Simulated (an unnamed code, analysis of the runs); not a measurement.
# A homologous series of junctions, from (CH2)2 chain with methyl sulfide ends, between Au (111) faces with adatoms, part 4 of 4

Wanted: G and thermopower along the series, and a fit against length.

unnamed code; DFT PBE, plane waves, PAW; relaxation of a junction, electrodes held but for their tips (the session's first sound run).

So far, transmission at the energy nearest the Fermi level, one spin: step 3 (the open system, 90 atoms, molecule alkane C2, methyl sulfide ends, units 2) 0.0200; step 6 (transmission, 96 atoms, molecule alkane C4, methyl sulfide ends, units 4) 0.00368.

**9. Transmission, 102 atoms, molecule alkane C6, methyl sulfide ends, units 6**

This step: DFT PBE, plane waves, PAW; transmission of a junction between electrodes (unnamed code).

The transmission is computed for this geometry in the same way.

File input.yaml:

```yaml
crystal:
  lattice:
    - [8.8246926292, 0.0, 0.0]
    - [4.4123463146, 7.6424079975, 0.0]
    - [0.0, 0.0, 34.4637981456]
  atoms:
    - { symbol: Au, position: [0.722222222, 0.722222222, -3.0e-09] }
    - { symbol: Au, position: [0.722222222, 0.055555556, -3.0e-09] }
    - { symbol: Au, position: [0.722222222, 0.388888889, -3.0e-09] }
    - { symbol: Au, position: [0.055555556, 0.722222222, -3.0e-09] }
    - { symbol: Au, position: [0.055555556, 0.055555556, -3.0e-09] }
    - { symbol: Au, position: [0.055555556, 0.388888889, -3.0e-09] }
    - { symbol: Au, position: [0.388888889, 0.722222222, -3.0e-09] }
    - { symbol: Au, position: [0.388888889, 0.055555556, -3.0e-09] }
    - { symbol: Au, position: [0.388888889, 0.388888889, -3.0e-09] }
    - { symbol: Au, position: [0.833333333, 0.833333333, 0.0696898525] }
    - { symbol: Au, position: [0.833333333, 0.166666667, 0.0696898525] }
    - { symbol: Au, position: [0.833333333, 0.5, 0.0696898525] }
    - { symbol: Au, position: [0.166666667, 0.833333333, 0.0696898525] }
    - { symbol: Au, position: [0.166666667, 0.166666667, 0.0696898525] }
    - { symbol: Au, position: [0.166666667, 0.5, 0.0696898525] }
    - { symbol: Au, position: [0.5, 0.833333333, 0.0696898525] }
    - { symbol: Au, position: [0.5, 0.166666667, 0.0696898525] }
    - { symbol: Au, position: [0.5, 0.5, 0.0696898525] }
    - { symbol: Au, position: [0.944444444, 0.944444444, 0.139379708] }
    - { symbol: Au, position: [0.944444444, 0.277777778, 0.139379708] }
    - { symbol: Au, position: [0.944444444, 0.611111111, 0.139379708] }
    - { symbol: Au, position: [0.277777778, 0.944444444, 0.139379708] }
    - { symbol: Au, position: [0.277777778, 0.277777778, 0.139379708] }
    - { symbol: Au, position: [0.277777778, 0.611111111, 0.139379708] }
    - { symbol: Au, position: [0.611111111, 0.944444444, 0.139379708] }
    - { symbol: Au, position: [0.611111111, 0.277777778, 0.139379708] }
    - { symbol: Au, position: [0.611111111, 0.611111111, 0.139379708] }
    - { symbol: Au, position: [0.055555556, 0.055555556, 0.209069564] }
    - { symbol: Au, position: [0.055555556, 0.388888889, 0.209069564] }
    - { symbol: Au, position: [0.055555556, 0.722222222, 0.209069564] }
[... 66 atom lines left out ...]
    - { symbol: Au, position: [0.944444444, 0.611111111, 0.930310141] }
    - { symbol: Au, position: [0.944444444, 0.944444444, 0.930310141] }
    - { symbol: Au, position: [0.944444444, 0.277777778, 0.930310141] }
    - { symbol: Au, position: [0.277777778, 0.611111111, 0.930310141] }
    - { symbol: Au, position: [0.277777778, 0.944444444, 0.930310141] }
    - { symbol: Au, position: [0.277777778, 0.277777778, 0.930310141] }
kpoints:
  mp_grid: { grid: [4, 4, 1] }
scf:
  occupations: { method: fermi_dirac, width: 0.1 }
hamiltonian:
  xc: pbe
output:
  transmission: { leads: [[93, 0]], e_range: [-0.7, 0.7], de: 0.035, kmesh: [4, 4] }
  dos: { projected: true, e_range: [-5, 4] }
  write_potential: true
  write_density: true
  volumetric_format: npy
```

On the command line:

```
$ dft run input.yaml --threads 16 --pin off --max-ram 61440MiB --backend cuda --events-out ev --progress --plain --runs-dir out --max-vram 78GiB
```

Numbers of over 12 decimals in the logs are rounded to 6 here.

The log of the run:

```text
[...]
Crystal: 102 atoms, lattice volume = 2324.304 Å³
Basis set: ecut = 420 eV, 45517 PW (Γ)
Bands: 881, of which v1, the nominal top of the filled ones, is band 734 counted from 1 (733 counted from 0)
Symmetry: 2 space group operations
[...]
k-points: 10 of 16
[...]
basis      : 595 plane waves across, 52 finite elements along
  points     : 10, standing for a mesh of 4 x 4
  on the GPU : 9 of these points; the CPU solved the others: they were too small for the GPU, or it had no memory for them, could not solve them or had refused or failed an earlier call
[...]
filled         : 0.5 meV under the level at which it is neutral
    channels       : 7.687500e0 a spin
[...]
junction   : crystal 0 to crystal 0, -0.50 to 31.56 Å
    transmission   : 4.592516e-4 a spin
[...]
resistance     : 1.8821e1 Ω µm² beyond half of each lead's own
[key lines of the parts left out:]
SCF converged after 9 iterations
```

Run time: 8.7 min. Hardware: 1 × NVIDIA GB200 with 16 threads of Arm Neoverse V2, shared host; peak memory 19 GiB; 79 min of CPU time.

Table of transmission, one spin by energy, zero at the Fermi level:

energy (eV), transmission, one spin and a bar from the least value:
```
   -0.700    0.00043 #######
   -0.665    0.00044 ########
   -0.595    0.00050 ##########
   -0.560    0.00058 #############
   -0.490    0.00089 ##########################
   -0.455    0.00084 ########################
   -0.420    0.00060 ##############
   -0.350    0.00043 #######
   -0.315    0.00042 #######
   -0.280    0.00042 #######
   -0.210    0.00043 #######
   -0.175    0.00043 #######
   -0.105    0.00044 ########
   -0.070    0.00044 ########
   -0.035    0.00045 ########
    0.000    0.00046 ########
    0.035    0.00047 #########
    0.070    0.00049 ##########
    0.105    0.00051 ##########
    0.175    0.00062 ###############
    0.210    0.00089 ##########################
    0.245    0.00099 ##############################
    0.280    0.00043 #######
    0.315    0.00030 ##
    0.350    0.00027 #
    0.420    0.00025 
    0.455    0.00025 
    0.490    0.00025 
    0.560    0.00026 
    0.595    0.00026 
    0.665    0.00027 #
    0.700    0.00027 #
```

The conductance is 4.6e-4 G₀. The conductance is 0.12 times that of the last run that gave one. The lead's Hamiltonian steps by 23.5 meV, which the program lets pass, though it counts in the error estimate. The largest term of the program's error estimate is 337 %, from band edges of the leads and from resonances.

**10. Landauer integrals, 102 atoms**

This step: Landauer integrals over the computed T(E), interpolated linearly between its energies (analysis of the runs above).

T(E) held rigid; rough near sharp steps of T(E). Table of conductance at 300 K by shift of the leads' level:

| shift of the leads' level (eV) | conductance at 300 K (G₀) |
| --- | --- |
| -0.350 | 4.6e-4 |
| -0.300 | 4.3e-4 |
| -0.250 | 4.3e-4 |
| -0.200 | 4.3e-4 |
| -0.150 | 4.3e-4 |
| -0.100 | 4.4e-4 |
| -0.050 | 4.5e-4 |
| 0.000 | 4.6e-4 |
| 0.050 | 4.9e-4 |
| 0.100 | 5.3e-4 |
| 0.150 | 6.1e-4 |
| 0.200 | 7.3e-4 |
| 0.250 | 6.9e-4 |
| 0.300 | 4.5e-4 |
| 0.350 | 3.1e-4 |

The thermopower is -5.71 μV/K. The Lorenz ratio is 1.03, where the Wiedemann-Franz law gives 1. These values rest on a semilocal level alignment and on the mesh across the current. Moving the level by up to 0.1 eV either way gives -16 to -2.6 μV/K.

**11. Relaxing the junction, 108 atoms, molecule alkane C8, methyl sulfide ends, units 8**

This step: DFT PBE, plane waves, PAW; relaxation of a junction, electrodes held but for their tips (unnamed code).

System of this step: (CH2)8 chain with methyl sulfide ends, between Au (111) faces with adatoms. The cell holds 108 atoms: 74 Au, 2 S, 10 C and 22 H. Cell: a = 8.825 Å, b = 8.825 Å, c = 36.427 Å, α = 90.0°, β = 90.0°, γ = 60.0°. Electrodes: Au (111) 3x3 face with an adatom; the apex atoms were set 15.148 Å apart; the free molecule is CSCCCCCCCCSC. Regions: lower lead, 37 atoms (37 Au); bridge, 34 atoms (2 S, 10 C and 22 H); upper lead, 37 atoms (37 Au). The structure is stacked along c, and the current runs across the ab planes.

The bridge and the electrodes' tips relax, while 72 atoms stay at the lead's spacing, so that the ends still repeat as a lead.

File input.yaml:

```yaml
crystal:
  lattice:
    - [8.8246926292, 0.0, 0.0]
    - [4.4123463146, 7.6424079975, 0.0]
    - [0.0, 0.0, 36.4274518464]
  atoms:
    - { symbol: Au, position: [0.722222222, 0.722222222, 0.0] }
    - { symbol: Au, position: [0.722222222, 0.055555556, 0.0] }
    - { symbol: Au, position: [0.722222222, 0.388888889, 0.0] }
    - { symbol: Au, position: [0.055555556, 0.722222222, 0.0] }
    - { symbol: Au, position: [0.055555556, 0.055555556, 0.0] }
    - { symbol: Au, position: [0.055555556, 0.388888889, 0.0] }
    - { symbol: Au, position: [0.388888889, 0.722222222, 0.0] }
    - { symbol: Au, position: [0.388888889, 0.055555556, 0.0] }
    - { symbol: Au, position: [0.388888889, 0.388888889, 0.0] }
    - { symbol: Au, position: [0.833333333, 0.833333333, 0.065933163] }
    - { symbol: Au, position: [0.833333333, 0.166666667, 0.065933163] }
    - { symbol: Au, position: [0.833333333, 0.5, 0.065933163] }
    - { symbol: Au, position: [0.166666667, 0.833333333, 0.065933163] }
    - { symbol: Au, position: [0.166666667, 0.166666667, 0.065933163] }
    - { symbol: Au, position: [0.166666667, 0.5, 0.065933163] }
    - { symbol: Au, position: [0.5, 0.833333333, 0.065933163] }
    - { symbol: Au, position: [0.5, 0.166666667, 0.065933163] }
    - { symbol: Au, position: [0.5, 0.5, 0.065933163] }
    - { symbol: Au, position: [0.944444444, 0.944444444, 0.131866326] }
    - { symbol: Au, position: [0.944444444, 0.277777778, 0.131866326] }
    - { symbol: Au, position: [0.944444444, 0.611111111, 0.131866326] }
    - { symbol: Au, position: [0.277777778, 0.944444444, 0.131866326] }
    - { symbol: Au, position: [0.277777778, 0.277777778, 0.131866326] }
    - { symbol: Au, position: [0.277777778, 0.611111111, 0.131866326] }
    - { symbol: Au, position: [0.611111111, 0.944444444, 0.131866326] }
    - { symbol: Au, position: [0.611111111, 0.277777778, 0.131866326] }
    - { symbol: Au, position: [0.611111111, 0.611111111, 0.131866326] }
    - { symbol: Au, position: [0.055555556, 0.055555556, 0.197799489] }
    - { symbol: Au, position: [0.055555556, 0.388888889, 0.197799489] }
    - { symbol: Au, position: [0.055555556, 0.722222222, 0.197799489] }
[... 72 atom lines left out ...]
    - { symbol: Au, position: [0.944444444, 0.611111111, 0.934066837] }
    - { symbol: Au, position: [0.944444444, 0.944444444, 0.934066837] }
    - { symbol: Au, position: [0.944444444, 0.277777778, 0.934066837] }
    - { symbol: Au, position: [0.277777778, 0.611111111, 0.934066837] }
    - { symbol: Au, position: [0.277777778, 0.944444444, 0.934066837] }
    - { symbol: Au, position: [0.277777778, 0.277777778, 0.934066837] }
kpoints:
  mp_grid: { grid: [2, 2, 1] }
scf:
  occupations: { method: fermi_dirac, width: 0.1 }
hamiltonian:
  xc: pbe
relax:
  constraints:
    - { sites: [0, 1, 2, 3, 4, 5, 6, 7, 8, 9, 10, 11, 12, 13, 14, 15, 16, 17, 18, 19, 20, 21, 22, 23, 24, 25, 26, 27, 28, 29, 30, 31, 32, 33, 34, 35, 72, 73, 74, 75, 76, 77, 78, 79, 80, 81, 82, 83, 84, 85, 86, 87, 88, 89, 90, 91, 92, 93, 94, 95, 96, 97, 98, 99, 100, 101, 102, 103, 104, 105, 106, 107] }
  f_tol: 0.05
  max_steps: 35
```

The log of the run:

```text
[...]
Crystal: 108 atoms, lattice volume = 2456.737 Å³
Basis set: ecut = 420 eV, 48043 PW (Γ), exchange–correlation on 120×120×500 points (8 copies of the dense FFT grid, shifted against one another)
Bands: 888, of which v1, the nominal top of the filled ones, is band 740 counted from 1 (739 counted from 0)
Symmetry: 1 space group operations
[...]
k-points: 4
[...]
- { symbol: Au, position: [0.277777778, 0.611111, 0.736267] }
    - { symbol: Au, position: [0.277778, 0.944444, 0.736267] }
    - { symbol: Au, position: [0.611111111, 0.277778, 0.736267] }
    - { symbol: Au, position: [0.611111111, 0.611111, 0.736267] }
    - { symbol: Au, position: [0.611111111, 0.944444, 0.736267] }
    - { symbol: Au, position: [0.944444, 0.277778, 0.736267] }
[...]
- { symbol: Au, position: [0.944444, 0.277778, 0.934067] }
    - { symbol: Au, position: [0.277777778, 0.611111, 0.934067] }
    - { symbol: Au, position: [0.277778, 0.944444, 0.934067] }
    - { symbol: Au, position: [0.277777778, 0.277778, 0.934067] }
```

Wall time 18 s (1 × NVIDIA GB200 with 16 threads); peak memory 1.9 GiB.

The steps of the relaxation:

| step | energy less that of the first step (eV) | largest force component (eV/Å) |
| --- | --- | --- |
| 1 | 0.0000 | 0.6075 |
| 2 | -0.0976 | 0.5394 |
| 3 | -0.1327 | 0.1309 |
| 4 | -0.1310 | 0.3657 |
| 5 | -0.1402 | 0.0178 |
| 6 | -0.1442 | 0.0627 |
| 7 | -0.1473 | 0.0354 |
| 8 | -0.1502 | 0.0269 |
| 9 | -0.1520 | 0.0417 |

Relaxation step 4 was tried and not accepted.

The atoms that moved most (Å):

| atom | dx | dy | dz | length |
| --- | --- | --- | --- | --- |
| H69 | 0.029 | 0.139 | 0.465 | 0.486 |
| H71 | 0.234 | -0.045 | 0.385 | 0.453 |
| H50 | 0.137 | -0.216 | -0.315 | 0.405 |
| H51 | 0.123 | -0.311 | -0.184 | 0.381 |
| H53 | 0.140 | -0.328 | -0.010 | 0.357 |
| C49 | 0.104 | 0.036 | 0.332 | 0.350 |
| H58 | 0.136 | -0.310 | 0.037 | 0.340 |
| C39 | 0.153 | -0.221 | -0.189 | 0.329 |

The largest force component on a free atom ends at 0.042 eV/Å, under the limit of 0.05. The apex atoms end 15.24 Å apart, and their nearest bridge atoms lie at 2.38 Å (Au–S) and 2.38 Å (Au–S).

**12. The open system, 108 atoms, molecule alkane C8, methyl sulfide ends, units 8**

This step: DFT PBE, plane waves, PAW; transmission of a junction between electrodes (unnamed code).

The transmission is computed for this geometry in the same way.

input.yaml, as its differences from that of step 11:

```diff
@@ -44,3 +44,3 @@
 kpoints:
-  mp_grid: { grid: [2, 2, 1] }
+  mp_grid: { grid: [4, 4, 1] }
 scf:
@@ -49,6 +49,7 @@
   xc: pbe
-relax:
-  constraints:
-    - { sites: [0, 1, 2, 3, 4, 5, 6, 7, 8, 9, 10, 11, 12, 13, 14, 15, 16, 17, 18, 19, 20, 21, 22, 23, 24, 25, 26, 27, 28, 29, 30, 31, 32, 33, 34, 35, 72, 73, 74, 75, 76, 77, 78, 79, 80, 81, 82, 83, 84, 85, 86, 87, 88, 89, 90, 91, 92, 93, 94, 95, 96, 97, 98, 99, 100, 101, 102, 103, 104, 105, 106, 107] }
-  f_tol: 0.05
-  max_steps: 35
+output:
+  transmission: { leads: [[99, 0]], e_range: [-0.7, 0.7], de: 0.035, kmesh: [4, 4] }
+  dos: { projected: true, e_range: [-5, 4] }
+  write_potential: true
+  write_density: true
+  volumetric_format: npy
```

Atom lines that are left out differ too.

The log of the run:

```text
[...]
Crystal: 108 atoms, lattice volume = 2456.737 Å³
Basis set: ecut = 420 eV, 48043 PW (Γ)
Bands: 888, of which v1, the nominal top of the filled ones, is band 740 counted from 1 (739 counted from 0)
Symmetry: 1 space group operations
[...]
k-points: 10 of 16 (time reversal used)
[...]
transmission: 486 of 540 steps passed
[...]
SCF converged after 9 iterations
[...]
--- Transmission ---
  basis      : 595 plane waves across, 54 finite elements along
  points     : 10, standing for a mesh of 4 x 4
  on the GPU : 10 of these points
[...]
filled         : 0.5 meV under the level at which it is neutral
    channels       : 7.687500e0 a spin
[...]
junction   : crystal 0 to crystal 0, -0.50 to 33.52 Å
    transmission   : 4.093563e-6 a spin
[...]
resistance     : 2.1178e3 Ω µm² beyond half of each lead's own
```

Elapsed: 4.7 min, on 1 × NVIDIA GB200 with 16 threads; peak memory 20 GiB; 34 min of CPU time.

The conductance is 4.1e-6 G₀. The conductance is 0.0089 times that of the last run that gave one. This chain holds gauche bonds, so it is not the stretched conformer. The lead's Hamiltonian steps by 26.8 meV, which the program calls too much for a lead. The largest term of the program's error estimate is over 1000 %, from band edges of the leads and from resonances.

**13. Comparing the runs**

Times are for 1 × NVIDIA GB200 with 16 threads of Arm Neoverse V2, shared host. The runs compared:

| no. | molecule | units | transmission at the energy nearest the Fermi level, one spin | step of the lead's Hamiltonian (meV) | conductance of the junction (S/m²) | conductance of the junction (G₀) | added resistance times area (Ω um²) | time | memory (GiB) |
| --- | --- | --- | --- | --- | --- | --- | --- | --- | --- |
| 1 | alkane C2, methyl sulfide ends | 2 | 0.02004 | 24.9 | 2.32e12 | 0.02016 | 0.4305 | 3.6 min | 18 |
| 2 | alkane C4, methyl sulfide ends | 4 | 0.003680 | 27.3 | 4.26e11 | 0.003709 | 2.346 | 3.7 min | 19 |
| 3 | alkane C6, methyl sulfide ends | 6 | 4.59e-4 | 23.5 | 5.31e10 | 4.62e-4 | 18.82 | 8.7 min | 19 |
| 4 | alkane C8, methyl sulfide ends | 8 | 4.09e-6 | 26.8 | 4.72e8 | 4.11e-6 | 2118 | 4.7 min | 20 |

The runs together. Transmission against energy, zero at the Fermi level:

| energy (eV) | alkane C2, methyl sulfide ends, 2 | alkane C4, methyl sulfide ends, 4 | alkane C6, methyl sulfide ends, 6 | alkane C8, methyl sulfide ends, 8 |
| --- | --- | --- | --- | --- |
| -0.700 | 0.0140 | 0.00289 | 4.3e-4 | 5.1e-6 |
| -0.630 | 0.0154 | 0.00317 | 4.7e-4 | 5.2e-6 |
| -0.595 | 0.0166 | 0.00346 | 5.0e-4 | 5.3e-6 |
| -0.525 | 0.0219 | 0.00486 | 7.3e-4 | 6.0e-6 |
| -0.490 | 0.0245 | 0.00579 | 8.9e-4 | 6.1e-6 |
| -0.420 | 0.0193 | 0.00435 | 6.0e-4 | 4.5e-6 |
| -0.350 | 0.0161 | 0.00324 | 4.3e-4 | 4.1e-6 |
| -0.315 | 0.0163 | 0.00320 | 4.2e-4 | 4.0e-6 |
| -0.245 | 0.017 | 0.00327 | 4.2e-4 | 4.0e-6 |
| -0.210 | 0.0174 | 0.00331 | 4.3e-4 | 4.0e-6 |
| -0.140 | 0.0182 | 0.00341 | 4.3e-4 | 4.0e-6 |
| -0.070 | 0.0190 | 0.00352 | 4.4e-4 | 4.0e-6 |
| -0.035 | 0.0195 | 0.00359 | 4.5e-4 | 4.0e-6 |
| 0.000 | 0.0200 | 0.00368 | 4.6e-4 | 4.1e-6 |
| 0.035 | 0.0207 | 0.00380 | 4.7e-4 | 4.2e-6 |
| 0.070 | 0.0217 | 0.00396 | 4.9e-4 | 4.2e-6 |
| 0.140 | 0.0243 | 0.00449 | 5.5e-4 | 4.6e-6 |
| 0.210 | 0.0371 | 0.0074 | 8.9e-4 | 5.9e-6 |
| 0.245 | 0.0373 | 0.00824 | 9.9e-4 | 6.8e-6 |
| 0.315 | 0.0157 | 0.00263 | 3.0e-4 | 3.6e-6 |
| 0.350 | 0.0144 | 0.00233 | 2.7e-4 | 3.3e-6 |
| 0.420 | 0.014 | 0.00220 | 2.5e-4 | 3.2e-6 |
| 0.490 | 0.0144 | 0.00220 | 2.5e-4 | 3.4e-6 |
| 0.525 | 0.0147 | 0.00222 | 2.6e-4 | 3.5e-6 |
| 0.595 | 0.0155 | 0.00229 | 2.6e-4 | 3.7e-6 |
| 0.630 | 0.0160 | 0.00233 | 2.7e-4 | 3.9e-6 |
| 0.700 | 0.0171 | 0.00243 | 2.7e-4 | 4.2e-6 |

**14. Conductance and thermopower from T(E), 108 atoms**

This step: Landauer integrals over the computed T(E), interpolated linearly between its energies (analysis of the runs above).

T(E) held rigid; rough near sharp steps of T(E). The conductance at 300 K by shift of the leads' level:

| shift of the leads' level (eV) | conductance at 300 K (G₀) |
| --- | --- |
| -0.350 | 4.2e-6 |
| -0.300 | 4.1e-6 |
| -0.250 | 4.0e-6 |
| -0.200 | 4.0e-6 |
| -0.150 | 4.0e-6 |
| -0.100 | 4.0e-6 |
| -0.050 | 4.0e-6 |
| 0.000 | 4.1e-6 |
| 0.050 | 4.2e-6 |
| 0.100 | 4.4e-6 |
| 0.150 | 4.8e-6 |
| 0.200 | 5.4e-6 |
| 0.250 | 5.4e-6 |
| 0.300 | 4.4e-6 |
| 0.350 | 3.6e-6 |

The thermopower is -3.34 μV/K. The Lorenz ratio is 1.02, where the Wiedemann-Franz law gives 1. These values rest on a semilocal level alignment and on the mesh across the current. Moving the level by up to 0.1 eV either way gives -9.3 to -0.95 μV/K.

**15. What came out**

- conductance, (CH2)2 chain with methyl sulfide ends: 0.0202 G₀
- thermopower, (CH2)2 chain with methyl sulfide ends: -7.33 μV/K
- conductance, (CH2)4 chain with methyl sulfide ends: 0.00371 G₀ (one error term of 54 %, so a rough value at best)
- thermopower, (CH2)4 chain with methyl sulfide ends: -6.80 μV/K (rough, as the conductance is)
- conductance, (CH2)6 chain with methyl sulfide ends: 4.6e-4 G₀ (one error term of 337 %, so a rough value at best)
- thermopower, (CH2)6 chain with methyl sulfide ends: -5.71 μV/K (rough, as the conductance is)
- conductance, (CH2)8 chain with methyl sulfide ends: 4.1e-6 G₀ (one error term of 19955 %, so a rough value at best)
- thermopower, (CH2)8 chain with methyl sulfide ends: -3.34 μV/K (rough, as the conductance is)

**Reading.** Semilocal functionals put a molecule's frontier levels too near the Fermi level, so conductances off resonance usually come out too high. The mesh of 4 × 4 points across the current is coarse: where the lead's channel count steps, T(E) can show bumps that belong to the mesh. Transport is coherent and elastic here: the atoms are frozen, so scattering by vibrations plays no part. The (CH2)8 chain with methyl sulfide ends is not all-trans: 1 backbone bond is gauche, so it is another conformer than a stretched chain, and no decay constant is fitted. The free region is short: held atoms still bear up to 0.5 eV/Å after a relaxation. Spin-orbit coupling is left out, which matters for the bands of heavy atoms. In 2 runs the program finds the step of the lead's Hamiltonian too large, so longer leads may change the transmission. One term of the program's error estimate for a conductance, of a junction or of the perfect wire, exceeds 1000 % in this session.

[Logs are printed without paths, hosts, clocks, repeated set-up lines and the standing remarks that a program may print on its own settings, such as how far it seeks lower states.]

[Hosts, paths, dates, database ids (printed as entryN), source tags and the programs' standing remarks are cut or masked in the printed files.]
